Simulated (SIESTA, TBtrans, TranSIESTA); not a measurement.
## Green-function transport: 5 layers of Al in Cu(100), on the host's in-plane sites (partly relaxed at zero bias, lead layers held)

Which level of theory is enough for the transmission of 5 layers of Al in Cu(100), on the host's in-plane sites (partly relaxed at zero bias, lead layers held)? The current runs along the third cell vector; the first and last atoms are layers of the leads.

Calculated with SIESTA 5.4.2, TranSIESTA 5.4.2 and TBtrans 5.4.2; PBE, numerical atomic orbitals (DZP), PseudoDojo norm-conserving files converted to PSML; periodic bulk run, in the first sound run; inputs show where later runs differ.

In doubt: a PseudoDojo file used here is known to give poor structures and forces, which bears on pressures, cells, forces and phonons.

## 1. The structure

The cell holds 18 atoms: 13 Cu and 5 Al. Cell: a = 2.574 Å, b = 2.574 Å, c = 36.102 Å, α = 90.0°, β = 90.0°, γ = 90.0°. Regions: left electrode layer, 4 atoms (4 Cu); scattering region, 10 atoms (5 Cu and 5 Al); right electrode layer, 4 atoms (4 Cu). The structure's axis is c.

## 2. Relaxing the channel

The cell was put together by a script, and a conductance hangs on how the channel binds, so the channel relaxes first, in a cell of fixed length. The input lists the atoms that are held; the electrode layers are among them, since they must match the electrode run.

Input file RELAX.fdf:

```
SystemLabel RELAX
NumberOfAtoms 18
NumberOfSpecies 2
%block ChemicalSpeciesLabel
  1 29 Cu
  2 13 Al
%endblock ChemicalSpeciesLabel
LatticeConstant 1.0 Ang
%block LatticeVectors
  2.573869 0.000000 0.000000
  0.000000 2.573869 0.000000
  0.000000 0.000000 36.101746
%endblock LatticeVectors
AtomicCoordinatesFormat Ang
%block AtomicCoordinatesAndAtomicSpecies
  0.000000 0.000000 0.910000 1
  1.286934 1.286934 2.730000 1
  0.000000 0.000000 4.550000 1
  1.286934 1.286934 6.370000 1
  0.000000 0.000000 8.190000 1
  1.286934 1.286934 10.010000 1
  0.000000 0.000000 12.164175 2
  1.286934 1.286934 14.652524 2
  0.000000 0.000000 17.140873 2
  1.286934 1.286934 19.629222 2
  0.000000 0.000000 22.117572 2
  1.286934 1.286934 24.271746 1
  0.000000 0.000000 26.091746 1
  1.286934 1.286934 27.911746 1
  0.000000 0.000000 29.731746 1
  1.286934 1.286934 31.551746 1
  0.000000 0.000000 33.371746 1
  1.286934 1.286934 35.191746 1
%endblock AtomicCoordinatesAndAtomicSpecies
XC.Functional GGA
XC.Authors PBE
PAO.BasisSize DZP
PAO.EnergyShift 0.01 Ry
PAO.SplitNorm 0.15
Mesh.Cutoff 250 Ry
ElectronicTemperature 800 K
Spin non-polarized
MaxSCFIterations 70
SCF.MustConverge true
SCF.DM.Tolerance 0.001
SCF.H.Tolerance 0.01 eV
SCF.Mixer.Method Pulay
SCF.Mixer.Weight 0.05
SCF.Mixer.History 10
WriteMullikenPop 1
%block kgrid.MonkhorstPack
  6 0 0 0.0
  0 6 0 0.0
  0 0 2 0.0
%endblock kgrid.MonkhorstPack
Diag.ParallelOverK true
MD.TypeOfRun Broyden
MD.Steps 16
MD.MaxForceTol 0.08 eV/Ang
MD.MaxDispl 0.15 Ang
Geometry.Must.Converge false
WriteForces true
WriteMDXmol true
%block Geometry.Constraints
  atom [1 -- 4]
  atom [15 -- 18]
%endblock Geometry.Constraints
```

Started as:

```bash
$ OMP_NUM_THREADS=1 mpirun -n 4 siesta RELAX.fdf > relax.out
```

Output:

```text
[set-up: chosen lines alone; mixer, timer, moment and ruler lines and repeats of a warning are left out throughout]
                           *  WELCOME TO SIESTA  *
reinit: Reading from file RELAX.fdf
reinit: System Label: RELAX
Semicore shell(s) with  8 electrons included in the valence for Cu
%block PAO.Basis                 # Define Basis set
# WARNING: This information might be incomplete!
Cu                    5                    # Species label, number of l-shells
 n=3   0   1                         # n, l, Nzeta
   2.152
   1.000
 n=4   0   2                         # n, l, Nzeta
   6.292      4.520
   1.000      1.000
 n=3   1   1                         # n, l, Nzeta
   2.384
   1.000
 n=4   1   1                         # n, l, Nzeta
   6.292
   1.000
 n=3   2   2                         # n, l, Nzeta
   4.057      2.474
   1.000      1.000
Al                    2                    # Species label, number of l-shells
 n=3   0   2                         # n, l, Nzeta
   6.130      4.449
[... further lines left out ...]
   scf:   66  4106511.021255  1192033.901589  1192033.860567**********420.779215**********
   scf:   67  -131237.428993   -50871.635493   -50871.742920**********-53.616554**********
   scf:   68    38349.708546   -35104.740125   -35104.802922146.225918********************
   scf:   69   207038.801582     5046.995325     5046.879103804.628115-23.838762**********
   scf:   70   -73972.967935   -49236.596773   -49236.773422711.666549-73.058014**********
SCF_NOT_CONV: SCF did not converge in maximum number of steps (required).
[...]
Stopping Program from Node:    3
```

Elapsed: 9.9 min, on 4 MPI ranks of Arm Neoverse V2, shared host; peak memory 1.1 GiB.

No converged result was reached; the numbers in the log don't describe the system.

One of the self-consistent cycles on the way hit its cap; the geometry one move past that of the least force is carried on.

## 3. One principal layer of the lead

This step: PBE, numerical atomic orbitals (DZP), PseudoDojo norm-conserving files converted to PSML; periodic bulk run (SIESTA 5.4.2).

System of this step: principal layer of the lead. The structure is cubic, space group Fm-3m (No. 225). Conventional cell: a = 3.640 Å, b = 3.640 Å, c = 3.640 Å, α = 90.00°, β = 90.00°, γ = 90.00°. Nearest to Cu lie 12 Cu at 2.57 Å.

The half-infinite leads enter through self-energies, which come from the Hamiltonian of one bulk principal layer. This run also gives the lead's Fermi level, to which the junction is matched.

Input file ELEC.fdf:

```
SystemLabel ELEC
NumberOfAtoms 4
NumberOfSpecies 2
%block ChemicalSpeciesLabel
  1 29 Cu
  2 13 Al
%endblock ChemicalSpeciesLabel
LatticeConstant 1.0 Ang
%block LatticeVectors
  2.573869 0.000000 0.000000
  0.000000 2.573869 0.000000
  0.000000 0.000000 7.280000
%endblock LatticeVectors
AtomicCoordinatesFormat Ang
%block AtomicCoordinatesAndAtomicSpecies
  0.000000 0.000000 0.910000 1
  1.286934 1.286934 2.730000 1
  0.000000 0.000000 4.550000 1
  1.286934 1.286934 6.370000 1
%endblock AtomicCoordinatesAndAtomicSpecies
XC.Functional GGA
XC.Authors PBE
PAO.BasisSize DZP
PAO.EnergyShift 0.01 Ry
PAO.SplitNorm 0.15
Mesh.Cutoff 300 Ry
ElectronicTemperature 300 K
Spin non-polarized
MaxSCFIterations 200
SCF.MustConverge true
SCF.DM.Tolerance 0.0001
SCF.H.Tolerance 0.001 eV
SCF.Mixer.Method Pulay
SCF.Mixer.Weight 0.05
SCF.Mixer.History 10
WriteMullikenPop 1
%block kgrid.MonkhorstPack
  10 0 0 0.0
  0 10 0 0.0
  0 0 14 0.0
%endblock kgrid.MonkhorstPack
Diag.ParallelOverK true
TS.HS.Save true
TS.DE.Save true
```

Started as:

```bash
$ OMP_NUM_THREADS=1 mpirun -n 4 siesta ELEC.fdf > dzp.lead.out
```

Output:

```text
[set-up: chosen lines alone; mixer, timer, moment and ruler lines and repeats of a warning are left out throughout]
                           *  WELCOME TO SIESTA  *
reinit: Reading from file ELEC.fdf
reinit: System Label: ELEC
Semicore shell(s) with  8 electrons included in the valence for Cu
%block PAO.Basis                 # Define Basis set
# WARNING: This information might be incomplete!
Cu                    5                    # Species label, number of l-shells
 n=3   0   1                         # n, l, Nzeta
   2.152
   1.000
 n=4   0   2                         # n, l, Nzeta
   6.292      4.520
   1.000      1.000
 n=3   1   1                         # n, l, Nzeta
   2.384
   1.000
 n=4   1   1                         # n, l, Nzeta
   6.292
   1.000
 n=3   2   2                         # n, l, Nzeta
   4.057      2.474
   1.000      1.000
Al                    2                    # Species label, number of l-shells
 n=3   0   2                         # n, l, Nzeta
   6.130      4.449
   1.000      1.000
 n=3   1   2 P   1                   # n, l, Nzeta, Polarization, NzetaPol
   7.969      5.883
   1.000      1.000
%endblock PAO.Basis
siesta: System type = bulk
initatomlists: Number of atoms, orbitals, and projectors:      4    76    72
redata: Spin configuration                          = none
redata: Mesh Cutoff                                 =   300.0000 Ry
redata: Max. number of SCF Iter                     =      200
Total number of electrons:    76.000000
siesta: k-grid: Number of k-points = 760
Attempting to read DM from file... Failed...
InitMesh: MESH = 30 x 30 x 80 = 72000
InitMesh: Mesh cutoff (required, used) =   300.000   333.748 Ry
[...]
iscf     Eharris(eV)        E_KS(eV)     FreeEng(eV)     dDmax    Ef(eV) dHmax(eV)
   scf:    1   -20458.985975   -20577.881684   -20577.889031  1.854233  3.746215 26.729476
   scf:    2   -20609.999254   -20594.457319   -20594.463731  0.359554  2.907721 22.420619
   scf:    3   -20644.184791   -20633.299508   -20633.303288  1.246289 -0.864593  0.222899
   scf:    4   -20633.321980   -20633.315168   -20633.318667  0.021478 -0.843654  0.258541
   scf:    5   -20633.312623   -20633.315397   -20633.318453  0.063152 -1.021908  0.202466
   scf:    6   -20633.315835   -20633.317989   -20633.321315  0.023539 -1.014779  0.039898
   scf:    7   -20633.319214   -20633.318678   -20633.321918  0.012636 -1.051118  0.033907
   scf:    8   -20633.318837   -20633.318789   -20633.322004  0.001170 -1.045902  0.001634
   scf:    9   -20633.318788   -20633.318789   -20633.322004  0.000019 -1.045989  0.001106
mix: Pulay -- inversion failed, > SVD [rank/size] 4 / 8
   scf:   10   -20633.318788   -20633.318788   -20633.322004  0.000032 -1.046136  0.000152
SCF Convergence by DM+H criterion
max |DM_out - DM_in|         :     0.0000319424
max |H_out - H_in|      (eV) :     0.0001515342
SCF cycle converged after 10 iterations
[...]
siesta: E_KS(eV) =           -20633.3188
[...]
Max    0.000013    constrained
[...]
siesta: Final energy (eV):
siesta:  Band Struct. =   -2792.908586
siesta:       Kinetic =    9460.149009
siesta:       Hartree =    6201.589423
siesta:         Edftu =       0.000000
siesta:       Eso     =       0.000000
siesta:    Ext. field =       0.000000
siesta:         Exch. =   -2409.181422
siesta:         Corr. =    -127.742720
siesta:     Bulk bias =       0.000000
siesta:   Exch.-corr. =   -2536.924142
siesta:  Ion-electron =  -22032.932406
siesta:       Ion-ion =  -11725.200672
siesta:       Ekinion =       0.000000
siesta: D3 dispersion =       0.000000
siesta:         Total =  -20633.318788
siesta:         Fermi =      -1.046136
[...]
WARNING: BASIS_ENTHALPY and BASIS_HARRIS_ENTHALPY files are deprecated. They will be removed in future releases.
[...]
Mulliken Atomic Populations:
Atom #   charge [q] valence [e]  Species
     1    -0.000001   19.000001  Cu
     2     0.000001   18.999999  Cu
     3    -0.000001   19.000001  Cu
     4     0.000001   18.999999  Cu
--------------------
 Total    -0.000000
[...]
Job completed
Job completed
```

The job ended after 11 s (4 MPI ranks; peak memory 0.68 GiB).

This step gave:

```
free energy                                    : -20633.3220 eV
Fermi energy                                   : -1.046 eV
orbitals                                       : 76
largest coupling past the next principal layer : 0 eV
```

SIESTA lists orbital radii in bohr. The longest on the lead's atoms, 6.29 bohr, is 3.33 Å, so two such orbitals overlap up to 6.66 Å; the nearest atoms of layers two apart are 9.28 Å apart. The projectors of the pseudopotentials let the Hamiltonian reach a little farther than the overlap.

A principal layer may touch only the next one. The stored Hamiltonian has no element past the next layer.

[end of part 1 of 4]

[Logs are printed without paths, hosts, clocks, repeated set-up lines and the standing remarks that a program may print on its own settings, such as how far it seeks lower states.]

[Hosts, paths, dates, database ids (printed as entryN), source tags and the programs' standing remarks are cut or masked in the printed files.]

[The hand estimate by Mott's formula is printed only where it lies within 25 % of the full integral.]
